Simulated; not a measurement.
# Ni wire along [111], 7 atoms a period: bands by functional and under strain, part 2 of 4

What gap, if any, does the Ni wire along [111], 7 atoms a period have, and how does it change with the functional and under strain?

DFT PBE, plane waves, PAW; relaxation of a wire's period (the session's first sound run).

So far, absolute moment (μB): step 2 (the relaxed wire) 7.24.

### 3. The wire at its relaxed period

This step: DFT PBE, plane waves, PAW; channels and complex bands of a perfect wire.

At the relaxed period the Bloch states of the perfect wire are found at each energy: those that move forward count the open channels, and those that decay describe how a disturbance dies away inside the wire itself. An energy step of 0.035 eV is under the 0.039 eV that the program asks for its thermal average at 300 K.

File input.yaml:

```yaml
crystal:
  lattice:
    - [9.289, 0.0, 0.0]
    - [0.0, 9.674, 0.0]
    - [0.0, 0.0, 5.6855161103]
  atoms:
    - { symbol: Ni, position: [0.5, 0.5, 0.0], spin: 0.67 }
    - { symbol: Ni, position: [0.374138341, 0.429980032, 0.330507031], spin: 0.92 }
    - { symbol: Ni, position: [0.5, 0.639688372, 0.330104818], spin: 0.92 }
    - { symbol: Ni, position: [0.625861659, 0.429980032, 0.330507031], spin: 0.92 }
    - { symbol: Ni, position: [0.374138341, 0.570019968, 0.669492969], spin: 0.92 }
    - { symbol: Ni, position: [0.5, 0.360311628, 0.669895182], spin: 0.92 }
    - { symbol: Ni, position: [0.625861659, 0.570019968, 0.669492969], spin: 0.92 }
magnetization:
  spin_polarized: true
kpoints:
  mp_grid: { grid: [1, 1, 15] }
  band_path: { path: ["Γ", Z], npoints: 50 }
scf:
  occupations: { method: fermi_dirac, width: 0.05 }
hamiltonian:
  xc: pbe
output:
  transmission:
    e_range: [-2, 2]
    de: 0.035
    kmesh: [1, 1]
    reduced_basis: true
    leads: [[0, 0]]
  dos: { e_range: [-5, 4] }
  write_potential: true
  write_density: true
  volumetric_format: npy
  elf: true
```

Launch:

```sh
> dft run input.yaml --threads 8 --pin off --max-ram 16384MiB --backend cpu --events-out ev --progress --plain --runs-dir out
```

Numbers of over 12 decimals in the logs are rounded to 6 here.

Output:

```text
[...]
Crystal: 7 atoms, lattice volume = 510.911 Å³
Basis set: ecut = 420 eV, 10029 PW (Γ)
Bands: 80, of which v1, the nominal top of the filled ones, is band 63 counted from 1 (62 counted from 0)
Symmetry: 4 space group operations
[...]
k-points: 8 of 15
[...]
Starting moments: Σ|m| = 6.19 μB on 7 of 7 sites
[...]
SCF iter   1: F=—  HF=-40858.031175 eV  |F-HF|=—  |Δ(HF+E_count)|=         —  Δρ=2.78e-2 (↑2.78e-2 ↓1.92e-2)  dr2=1.63e1  dr2_m=9.78e-1  M=7.269 μB ∫|m|=7.434 μB  β_m=0.30  ethr=3.10e-3  ⟨swp⟩=8.2  Hψ=6177  notcnv=0  defer=21
[...]
SCF iter  13: F=-40866.318896 eV  HF=-40866.318896 eV  |F-HF|=2.13e-8  |Δ(HF+E_count)|=   2.04e-8  Δρ=1.98e-6 (↑8.16e-7 ↓1.98e-6)  dr2=2.58e-8  dr2_m=3.96e-9  M=6.874 μB ∫|m|=7.279 μB  ethr=5.89e-11  ⟨swp⟩=12.4  Hψ=5264  notcnv=0
SCF 1 converged in 13 iterations: F = -40866.318896 eV  dr2 = 2.58e-8
[...]
transmission: 14 of 84 steps passed
transmission: 21 of 84 steps passed
[...]
transmission: 84 of 84 steps passed
WARN: The output density's exchange-correlation potential varies sharply where the density is thin. Do not read a vacuum level from v_tot or v_xc, or from such a field of the output density. On a cell that repeats whose density bears no net charge and no dipole along the vacuum's axis use v_es (v_loc + v_h of the components); under efield.dipole_correction with no amplitude use v_es + v_field, which holds any externa [...]
NSCF: frozen V_eff on 51 k-points
SCF converged after 13 iterations
Magnetization: 6.8740 μB (66.4370 up, 59.5630 down)
Absolute magnetization: 7.2812 μB (∫|ρ↑−ρ↓|, with the PAW one-centre terms)
[...]
Per-site moments (μB) at R_I (Å): [(0.682302, 0.953988), (0.924531, 0.954715), (0.920666, 0.953988), (0.924531, 0.954715), (0.924531, 0.954715), (0.920666, 0.953988), (0.924531, 0.954715)]
Free energy (F): -40866.318896 eV
[...]
Internal energy: -40866.216844 eV  (E = F + TS)
E sigma→0 (E₀):  -40866.267870 eV
Entropy (-TS):   -0.102052 eV (-14.579 meV/atom)
Fermi energy:    -0.798535 eV
[...]
--- Band table (eV; the first three rows and the last of 16) ---
  k-point 0 ↑: bands = [... 59 lower, -1.7637, -1.7611, -1.6723, -1.6123, -1.6107, -1.4334, -1.4243, -0.2980, ... 13 higher]
  k-point 1 ↑: bands = [... 59 lower, -1.7574, -1.7549, -1.6733, -1.6138, -1.6122, -1.4210, -1.4118, -0.6101, ... 13 higher]
  k-point 2 ↑: bands = [... 59 lower, -1.7394, -1.7373, -1.6762, -1.6156, -1.6139, -1.3821, -1.3725, -0.9715, ... 13 higher]
  k-point 7 ↓: bands = [... 59 lower, -0.8234, -0.7102, -0.7009, -0.5283, -0.4467, -0.4412, 0.0195, 0.0329, ... 13 higher]
--- Transmission ---
  basis      : 791 plane waves across, 7 finite elements along
  points     : 1, standing for a mesh of 1 x 1
  filling    : by the input's occupations and mesh, since the crystals that have channels conduct as metals do. If one of these is a semiconductor, that mesh has misplaced its level
  energies   : 115 from -2.000000 to 1.990000 eV about the Fermi level, 0.035000 eV apart; the leads are filled to 0.000000 eV, and channels, transmission and decay are at -0.005000 eV
  crystal 0  : Ni7, at the sites [0, 0], period 5.6855 Å: whole cells are its period
    offset         : up to 0.0000 Å between an atom of the period and one for which it stands
    filled         : 10.0 meV over the level at which it is neutral
    channels       : 3.000000e0 up, 0.000000e0 down
    conductance    : 1.5470e14 S/m² at 300 K; may be off by some 0.4 % by where its bands' edges are placed, 4.2 % from the distance to neutral
    slowest decay  : 0.1077 /Å at (0.0000, 0.0000)
```

Run time: 3.5 min. Hardware: 8 threads of Arm Neoverse V1, shared host; peak memory 2.9 GiB.

In the SCF lines HF is the Harris–Foulkes energy and dr2 the Hartree energy of the density residual, in eV; the loop may stop once dr2 is under the threshold and the program's other checks hold. Hψ counts applications of the Hamiltonian.

Numbers from this step:

```yaml
energy_at_zero_smearing: -40866.2679 eV
total_moment: 6.874 μB
absolute_moment: 7.281 μB
channels_at_the_energy_nearest_the_fermi_level_spin_up: 3
channels_at_the_energy_nearest_the_fermi_level_spin_down: 0
conductance_of_the_lead_as_this_run_defines_it: 1.794 G₀
slowest_decay_in_the_lead_at_the_energy_nearest_the_fermi_level: 0.1077 Å⁻¹
band_gap: 0 eV
```

The open channels of the lead by energy, zero at the Fermi level:

| energy (eV) | spin up | spin down |
| --- | --- | --- |
| -2.000 | 0 | 1 |
| -1.895 | 2 | 3 |
| -1.790 | 4 | 3 |
| -1.685 | 3 | 3 |
| -1.615 | 1 | 3 |
| -1.510 | 2 | 3 |
| -1.405 | 4 | 1 |
| -1.300 | 0 | 1 |
| -1.195 | 2 | 1 |
| -1.090 | 4 | 4 |
| -0.985 | 0 | 0 |
| -0.915 | 4 | 0 |
| -0.810 | 2 | 3 |
| -0.705 | 3 | 3 |
| -0.600 | 3 | 2 |
| -0.495 | 3 | 2 |
| -0.390 | 3 | 6 |
| -0.285 | 3 | 2 |
| -0.215 | 3 | 4 |
| -0.110 | 3 | 2 |
| -0.005 | 3 | 0 |
| 0.100 | 3 | 2 |
| 0.205 | 1 | 1 |
| 0.310 | 1 | 3 |
| 0.415 | 1 | 3 |
| 0.485 | 1 | 3 |
| 0.590 | 0 | 3 |
| 0.695 | 0 | 3 |
| 0.800 | 0 | 3 |
| 0.905 | 3 | 1 |
| 1.010 | 3 | 1 |
| 1.115 | 3 | 0 |
| 1.185 | 3 | 0 |
| 1.290 | 3 | 3 |
| 1.395 | 3 | 3 |
| 1.500 | 3 | 3 |
| 1.605 | 3 | 3 |
| 1.710 | 3 | 3 |
| 1.815 | 3 | 3 |
| 1.885 | 4 | 3 |

Spin up; the slowest values at each energy, most degenerate partners merged, listed up to 1.5 1/Å. Table of Im kz of the slowest decaying states by energy, zero at the Fermi level:

| energy (eV) | decay 1 (Å⁻¹) | decay 2 (Å⁻¹) | decay 3 (Å⁻¹) | decay 4 (Å⁻¹) |
| --- | --- | --- | --- | --- |
| -2.0000 | 0.0599 | 0.117 | 0.124 | 0.333 |
| -1.7550 | 0.196 | 0.197 | 0.244 | 0.603 |
| -1.5100 | 0.0830 | 0.0854 | 0.0911 | 0.456 |
| -1.2650 | 0.122 | 0.128 | 0.142 | 0.145 |
| -0.9850 | 0.129 | 0.137 | 0.253 | 0.256 |
| -0.7400 | 0.218 | 0.226 | 0.342 | 0.348 |
| -0.4950 | 0.379 | 0.379 | 0.568 | 0.664 |
| -0.2500 | 0.556 | 0.556 | 0.665 | 0.775 |
| -0.0050 | 0.672 | 0.673 | 0.771 | 0.827 |
| 0.2400 | 0.0404 | 0.0447 | 0.769 | 0.771 |
| 0.4850 | 0.0756 | 0.0757 | 0.791 | 0.862 |
| 0.7650 | 0.0234 | 0.0501 | 0.0534 | 0.661 |
| 1.0100 | 0.557 | 0.669 | 0.864 | 0.906 |
| 1.2550 | 0.453 | 0.572 | 0.714 | 0.908 |
| 1.5000 | 0.333 | 0.473 | 0.605 | 0.899 |
| 1.7450 | 0.164 | 0.358 | 0.501 | 0.882 |

Spin down; the slowest values at each energy, most degenerate partners merged, listed up to 1.5 1/Å. The Im kz of the slowest decaying states by energy, zero at the Fermi level:

| energy (eV) | decay 1 (Å⁻¹) | decay 2 (Å⁻¹) | decay 3 (Å⁻¹) | decay 4 (Å⁻¹) |
| --- | --- | --- | --- | --- |
| -2.000 | 0.0734 | 0.0775 | 0.415 | 0.415 |
| -1.790 | 0.461 | 0.464 | 0.524 | 0.549 |
| -1.615 | 0.313 | 0.324 | 0.466 | 0.471 |
| -1.405 | 0.102 | 0.109 | 0.406 | 0.413 |
| -1.195 | 0.130 | 0.135 | 0.202 | 0.204 |
| -0.985 | 0.0783 | 0.0804 | 0.164 | 0.240 |
| -0.810 | 0.249 | 0.250 | 0.431 | 0.613 |
| -0.600 | 0.0556 | 0.0571 | 0.113 | 0.115 |
| -0.390 | 0.344 | 0.664 | 0.696 | 0.707 |
| -0.215 | 0.262 | 0.271 | 0.315 | 0.635 |
| -0.005 | 0.108 | 0.115 | 0.22 | 0.261 |
| 0.205 | 0.107 | 0.151 | 0.202 | 0.204 |
| 0.415 | 0.244 | 0.257 | 0.388 | 0.397 |
| 0.590 | 0.435 | 0.442 | 0.641 | 0.650 |
| 0.800 | 0.561 | 0.568 | 0.721 | 0.777 |
| 1.010 | 0.0446 | 0.0451 | 0.663 | 0.673 |
| 1.185 | 0.0219 | 0.0288 | 0.0326 | 0.673 |
| 1.395 | 0.563 | 0.726 | 0.823 | 0.884 |
| 1.605 | 0.461 | 0.624 | 0.841 | 0.912 |
| 1.815 | 0.353 | 0.527 | 0.727 | 0.846 |

Spin density in the cb plane at fractional x = 0.500, with atoms of Ni within 0.2 Å of it.

Values in e/Å³, 24 rows by 16 columns, each cell a mean:
```
0.0 0.0 0.0 0.0 0.0 0.0 0.0 0.0 0.0 0.0 0.0 0.0 0.0 0.0 0.0 0.0
0.0 0.0 0.0 0.0 0.0 0.0 0.0 0.0 0.0 0.0 0.0 0.0 0.0 0.0 0.0 0.0
0.0 0.0 0.0 0.0 0.0 0.0 0.0 0.0 0.0 0.0 0.0 0.0 0.0 0.0 0.0 0.0
0.0 0.0 0.0 0.0 0.0 0.0 0.0 0.0 0.0 0.0 0.0 0.0 0.0 0.0 0.0 0.0
0.0 0.0 0.0 0.0 0.0 0.0 0.0 0.0 0.0 0.0 0.0 0.0 0.0 0.0 0.0 0.0
0.0 0.0 0.0 0.0 0.0 0.0 0.0 0.0 0.0 0.0 0.0 0.0 0.0 0.0 0.0 0.0
0.0 0.0 0.0 0.0 0.1 0.1 0.1 0.0 0.0 0.0 0.0 0.0 0.0 0.0 0.0 0.0
0.0 0.0 0.0 0.1 0.3 1.1 0.4 0.1 0.0 0.0 0.0 0.0 0.0 0.0 0.0 0.0
0.0 0.0 0.0 0.1 0.9 2.6 1.1 0.2 0.0 0.0 0.0 0.0 0.0 0.0 0.0 0.0
0.0 0.0 0.0 0.0 0.2 0.8 0.3 0.0 0.0 0.0 0.0 0.0 0.0 0.0 0.0 0.0
0.4 0.2 0.0 0.0 0.0 0.0 0.0 0.0 0.0 0.0 0.0 0.0 0.0 0.0 0.0 0.2
1.8 0.6 0.1 0.0 0.0 0.0 0.0 0.0 0.0 0.0 0.0 0.0 0.0 0.0 0.2 1.2
1.0 0.3 0.1 0.0 0.0 0.0 0.0 0.0 0.0 0.0 0.0 0.0 0.0 0.0 0.2 0.7
0.1 0.0 0.0 0.0 0.0 0.0 0.0 0.0 0.0 0.0 0.2 0.1 0.0 0.0 0.0 0.1
0.0 0.0 0.0 0.0 0.0 0.0 0.0 0.0 0.0 0.2 1.4 1.4 0.3 0.0 0.0 0.0
0.0 0.0 0.0 0.0 0.0 0.0 0.0 0.0 0.0 0.3 1.7 1.6 0.3 0.0 0.0 0.0
0.0 0.0 0.0 0.0 0.0 0.0 0.0 0.0 0.0 0.1 0.3 0.3 0.1 0.0 0.0 0.0
0.0 0.0 0.0 0.0 0.0 0.0 0.0 0.0 0.0 0.0 0.1 0.1 0.0 0.0 0.0 0.0
0.0 0.0 0.0 0.0 0.0 0.0 0.0 0.0 0.0 0.0 0.0 0.0 0.0 0.0 0.0 0.0
0.0 0.0 0.0 0.0 0.0 0.0 0.0 0.0 0.0 0.0 0.0 0.0 0.0 0.0 0.0 0.0
0.0 0.0 0.0 0.0 0.0 0.0 0.0 0.0 0.0 0.0 0.0 0.0 0.0 0.0 0.0 0.0
0.0 0.0 0.0 0.0 0.0 0.0 0.0 0.0 0.0 0.0 0.0 0.0 0.0 0.0 0.0 0.0
0.0 0.0 0.0 0.0 0.0 0.0 0.0 0.0 0.0 0.0 0.0 0.0 0.0 0.0 0.0 0.0
0.0 0.0 0.0 0.0 0.0 0.0 0.0 0.0 0.0 0.0 0.0 0.0 0.0 0.0 0.0 0.0
```
Columns run along c (5.7 Å), rows up along b (9.7 Å). Atoms in or near the plane, at fractional coordinates: Ni at (0.00, 0.50), Ni at (0.33, 0.64), Ni at (0.67, 0.36).

ELF in the cb plane at fractional x = 0.500, with atoms of Ni within 0.2 Å of it. It is the smooth field of the valence electrons, not physical close to the nuclei.

Values, 24 rows by 16 columns, each cell a mean:
```
0.00 0.00 0.00 0.00 0.00 0.00 0.00 0.00 0.00 0.00 0.00 0.00 0.00 0.00 0.00 0.00
0.00 0.01 0.01 0.01 0.02 0.02 0.02 0.01 0.01 0.01 0.01 0.00 0.00 0.00 0.00 0.00
0.01 0.02 0.04 0.04 0.05 0.06 0.06 0.06 0.06 0.05 0.03 0.02 0.01 0.01 0.01 0.01
0.03 0.05 0.07 0.08 0.09 0.10 0.10 0.11 0.12 0.11 0.09 0.06 0.04 0.03 0.02 0.02
0.06 0.09 0.12 0.12 0.12 0.12 0.13 0.15 0.18 0.18 0.16 0.12 0.08 0.06 0.04 0.04
0.11 0.14 0.15 0.15 0.14 0.14 0.14 0.17 0.21 0.25 0.24 0.20 0.15 0.12 0.09 0.09
0.18 0.19 0.18 0.18 0.22 0.23 0.21 0.17 0.21 0.30 0.31 0.27 0.23 0.19 0.17 0.16
0.25 0.25 0.19 0.23 0.37 0.47 0.37 0.22 0.20 0.32 0.33 0.29 0.28 0.27 0.25 0.23
0.24 0.27 0.22 0.24 0.43 0.64 0.46 0.25 0.21 0.32 0.30 0.28 0.30 0.31 0.28 0.24
0.21 0.21 0.24 0.24 0.32 0.40 0.33 0.22 0.23 0.28 0.25 0.25 0.29 0.30 0.23 0.21
0.36 0.26 0.20 0.24 0.23 0.22 0.20 0.20 0.24 0.24 0.23 0.24 0.29 0.24 0.22 0.33
0.61 0.38 0.20 0.26 0.30 0.25 0.23 0.22 0.23 0.23 0.24 0.27 0.31 0.21 0.26 0.50
0.50 0.34 0.20 0.27 0.28 0.24 0.23 0.23 0.22 0.20 0.21 0.23 0.27 0.22 0.24 0.41
0.27 0.23 0.22 0.30 0.26 0.24 0.24 0.26 0.21 0.22 0.27 0.27 0.24 0.23 0.21 0.23
0.20 0.23 0.29 0.32 0.28 0.26 0.29 0.28 0.20 0.31 0.50 0.50 0.31 0.22 0.25 0.23
0.25 0.26 0.29 0.30 0.29 0.30 0.33 0.27 0.19 0.32 0.55 0.54 0.33 0.20 0.23 0.28
0.21 0.20 0.22 0.24 0.27 0.30 0.34 0.27 0.18 0.23 0.32 0.33 0.25 0.18 0.20 0.23
0.13 0.12 0.14 0.17 0.21 0.26 0.29 0.25 0.19 0.16 0.16 0.17 0.16 0.16 0.17 0.16
0.07 0.06 0.07 0.10 0.13 0.18 0.21 0.21 0.18 0.15 0.13 0.13 0.14 0.14 0.13 0.10
0.04 0.03 0.03 0.05 0.07 0.10 0.13 0.15 0.14 0.13 0.12 0.11 0.11 0.10 0.09 0.06
0.02 0.01 0.01 0.02 0.03 0.05 0.07 0.08 0.09 0.08 0.08 0.07 0.07 0.06 0.05 0.03
0.00 0.00 0.00 0.00 0.01 0.01 0.02 0.03 0.03 0.04 0.04 0.03 0.03 0.02 0.02 0.01
0.00 0.00 0.00 0.00 0.00 0.00 0.00 0.00 0.00 0.00 0.01 0.01 0.00 0.00 0.00 0.00
0.00 0.00 0.00 0.00 0.00 0.00 0.00 0.00 0.00 0.00 0.00 0.00 0.00 0.00 0.00 0.00
```
Columns run along c (5.7 Å), rows up along b (9.7 Å). Atoms in or near the plane, at fractional coordinates: Ni at (0.00, 0.50), Ni at (0.33, 0.64), Ni at (0.67, 0.36).

Electrostatic potential energy in the cb plane at fractional x = 0.500, with atoms of Ni within 0.2 Å of it. With pseudopotentials it is smooth inside the atoms' cores, unlike the true potential.

Ten even steps from '_' (-62 eV) to '@' (4 eV), each cell a mean:
```
@@@@@@@@@@@@@@@@@@@@@@@@@@@@@@@@
@@@@@@@@@@@@@@@@@@@@@@@@@@@@@@@@
@@@@@@@@@@@@@@@@@@@@@@@@@@@@@@@@
@@@@@@@@@@@@@@@@@@@@@@@@@@@@@@@@
@@@@@@@@@@@@@@@@@@@@@@@@@@@@@@@@
@@@@@@@@@@@@@@@@@@@@@@@@@@@@@@@@
@@@@@@%%**++**%%@@@@@@@@@@@@@@@@
@@@@@@**::__..**@@@@@@@@@@@@@@@@
@@@@%%++______==%%@@@@@@@@@@@@@@
##%%%%**--..::**%%@@%%@@@@@@@@%%
::==##%%##**##%%@@@@%%%%@@%%**::
__..**%%@@@@@@@@@@@@@@@@@@%%--__
__::**@@@@@@@@@@@@@@%%%%%%%%==__
==**%%@@@@%%@@@@%%**====**%%##++
@@@@@@@@@@@@@@@@##--____--##@@@@
@@@@@@@@@@@@@@@@##::____::##@@@@
@@@@@@@@@@@@@@@@%%++::--++%%@@@@
@@@@@@@@@@@@@@@@@@%%%%%%%%@@@@@@
@@@@@@@@@@@@@@@@@@@@@@@@@@@@@@@@
@@@@@@@@@@@@@@@@@@@@@@@@@@@@@@@@
@@@@@@@@@@@@@@@@@@@@@@@@@@@@@@@@
@@@@@@@@@@@@@@@@@@@@@@@@@@@@@@@@
@@@@@@@@@@@@@@@@@@@@@@@@@@@@@@@@
@@@@@@@@@@@@@@@@@@@@@@@@@@@@@@@@
```
Columns run along c (5.7 Å; values clipped at the 3rd and 97th percentile), rows up along b (9.7 Å). Atoms in or near the plane, at fractional coordinates: Ni at (0.00, 0.50), Ni at (0.33, 0.64), Ni at (0.67, 0.36).

By hand: the program gives 1.5470 × 10^14 S/m² over the cell's cross-section of 89.86 Å² = 8.986 × 10^-19 m², so one cell conducts 1.390 × 10^-4 S. Divided by G0 = 2e²/h = 7.748 × 10^-5 S this is 1.79 G0, a resistance of 7.19 kΩ.

At the computed energy nearest the Fermi level there are 3 spin-up and 0 spin-down channels, and the thermal average gives 1.79 G₀.

### 4. Another level of theory, level LDA, cutoff 420 eV

This step: DFT LDA, plane waves, PAW; bands of a perfect wire at the PBE geometry.

The atoms stay at the PBE geometry and the functional changes. At fixed atoms LDA and the gradient-corrected functionals usually give like bands; this run checks that. Against the first PBE run of this kind, the mesh along the wire has 11 points against 15.

input.yaml, the sections that differ from step 3:

```yaml
kpoints:
  mp_grid: { grid: [1, 1, 11] }
  band_path: { path: ["Γ", Z], npoints: 50 }
hamiltonian:
  xc: lda
# crystal, magnetization, scf: as in step 3
# output: removed
```

Output:

```text
[...]
Crystal: 7 atoms, lattice volume = 510.911 Å³
Basis set: ecut = 420 eV, 10029 PW (Γ)
Bands: 80, of which v1, the nominal top of the filled ones, is band 63 counted from 1 (62 counted from 0)
Symmetry: 4 space group operations
[...]
k-points: 6 of 11
[...]
Starting moments: Σ|m| = 6.19 μB on 7 of 7 sites
[...]
SCF iter   1: F=—  HF=-40390.712374 eV  |F-HF|=—  |Δ(HF+E_count)|=         —  Δρ=2.38e-2 (↑2.38e-2 ↓1.98e-2)  dr2=1.56e1  dr2_m=9.46e-1  M=7.251 μB ∫|m|=7.395 μB  β_m=0.30  ethr=3.10e-3  ⟨swp⟩=8.2  Hψ=4644  notcnv=0  defer=19
[...]
spin=Collinear: Resta preconditioning applied to the charge; magnetization (m = ρ↑ − ρ↓) channel mixes plain (no charge-response kernel on spin).
SCF iter   2: F=—  HF=-40394.257934 eV  |F-HF|=—  |Δ(HF+E_count)|=    3.55e0  Δρ=1.48e-2 (↑1.48e-2 ↓1.35e-2)  dr2=8.55e0  dr2_m=3.42e-1  M=7.141 μB ∫|m|=7.305 μB  β_m=0.63  ethr=3.10e-3  ⟨swp⟩=3.8  Hψ=1667  notcnv=0  defer=68
[...]
SCF iter  17: F=-40398.772622 eV  HF=-40398.772622 eV  |F-HF|=9.93e-9  |Δ(HF+E_count)|=   1.24e-9  Δρ=1.33e-6 (↑1.98e-7 ↓1.33e-6)  dr2=1.10e-8  dr2_m=1.52e-9  M=6.456 μB ∫|m|=6.736 μB  ethr=5.75e-11  ⟨swp⟩=12.2  Hψ=3510  notcnv=0
SCF 1 converged in 17 iterations: F = -40398.772622 eV  dr2 = 1.10e-8
[...]
SCF converged after 17 iterations
Magnetization: 6.4558 μB (66.2279 up, 59.7721 down)
Absolute magnetization: 6.7382 μB (∫|ρ↑−ρ↓|, with the PAW one-centre terms)
[...]
Per-site moments (μB) at R_I (Å): [(0.661652, 0.953988), (0.870481, 0.954715), (0.867527, 0.953988), (0.870481, 0.954715), (0.870481, 0.954715), (0.867527, 0.953988), (0.870481, 0.954715)]
Free energy (F): -40398.772622 eV
[...]
Internal energy: -40398.662886 eV  (E = F + TS)
E sigma→0 (E₀):  -40398.717754 eV
Entropy (-TS):   -0.109736 eV (-15.677 meV/atom)
Fermi energy:    -1.169066 eV
[...]
--- Band table (eV; the first three rows and the last of 12) ---
  k-point 0 ↑: bands = [... 59 lower, -2.0537, -2.0411, -1.9031, -1.8434, -1.8430, -1.6543, -1.6445, -0.5998, ... 13 higher]
  k-point 1 ↑: bands = [... 59 lower, -2.0473, -2.0436, -1.9046, -1.8454, -1.8450, -1.6324, -1.6225, -1.0466, ... 13 higher]
  k-point 2 ↑: bands = [... 59 lower, -2.0282, -2.0276, -1.9083, -1.8437, -1.8430, -1.5614, -1.5511, -1.4654, ... 13 higher]
  k-point 5 ↓: bands = [... 59 lower, -1.2210, -1.0977, -1.0509, -0.9440, -0.8545, -0.8507, -0.3738, -0.3620, ... 13 higher]
```

It took 25 s on 8 threads; peak memory 2.8 GiB; 3.2 min of CPU time.

Numbers from this step:

```
energy at zero smearing : -40398.7178 eV
total moment            : 6.456 μB
absolute moment         : 6.738 μB
```

Bands cross the Fermi level, as under PBE at the relaxed period, with an absolute moment of 6.74 μB a cell.

(Continued in part 3 of 4.)

[Logs are printed without paths, hosts, clocks, repeated set-up lines and the standing remarks that a program may print on its own settings, such as how far it seeks lower states.]

[Hosts, paths, dates, database ids (printed as entryN), source tags and the programs' standing remarks are cut or masked in the printed files.]
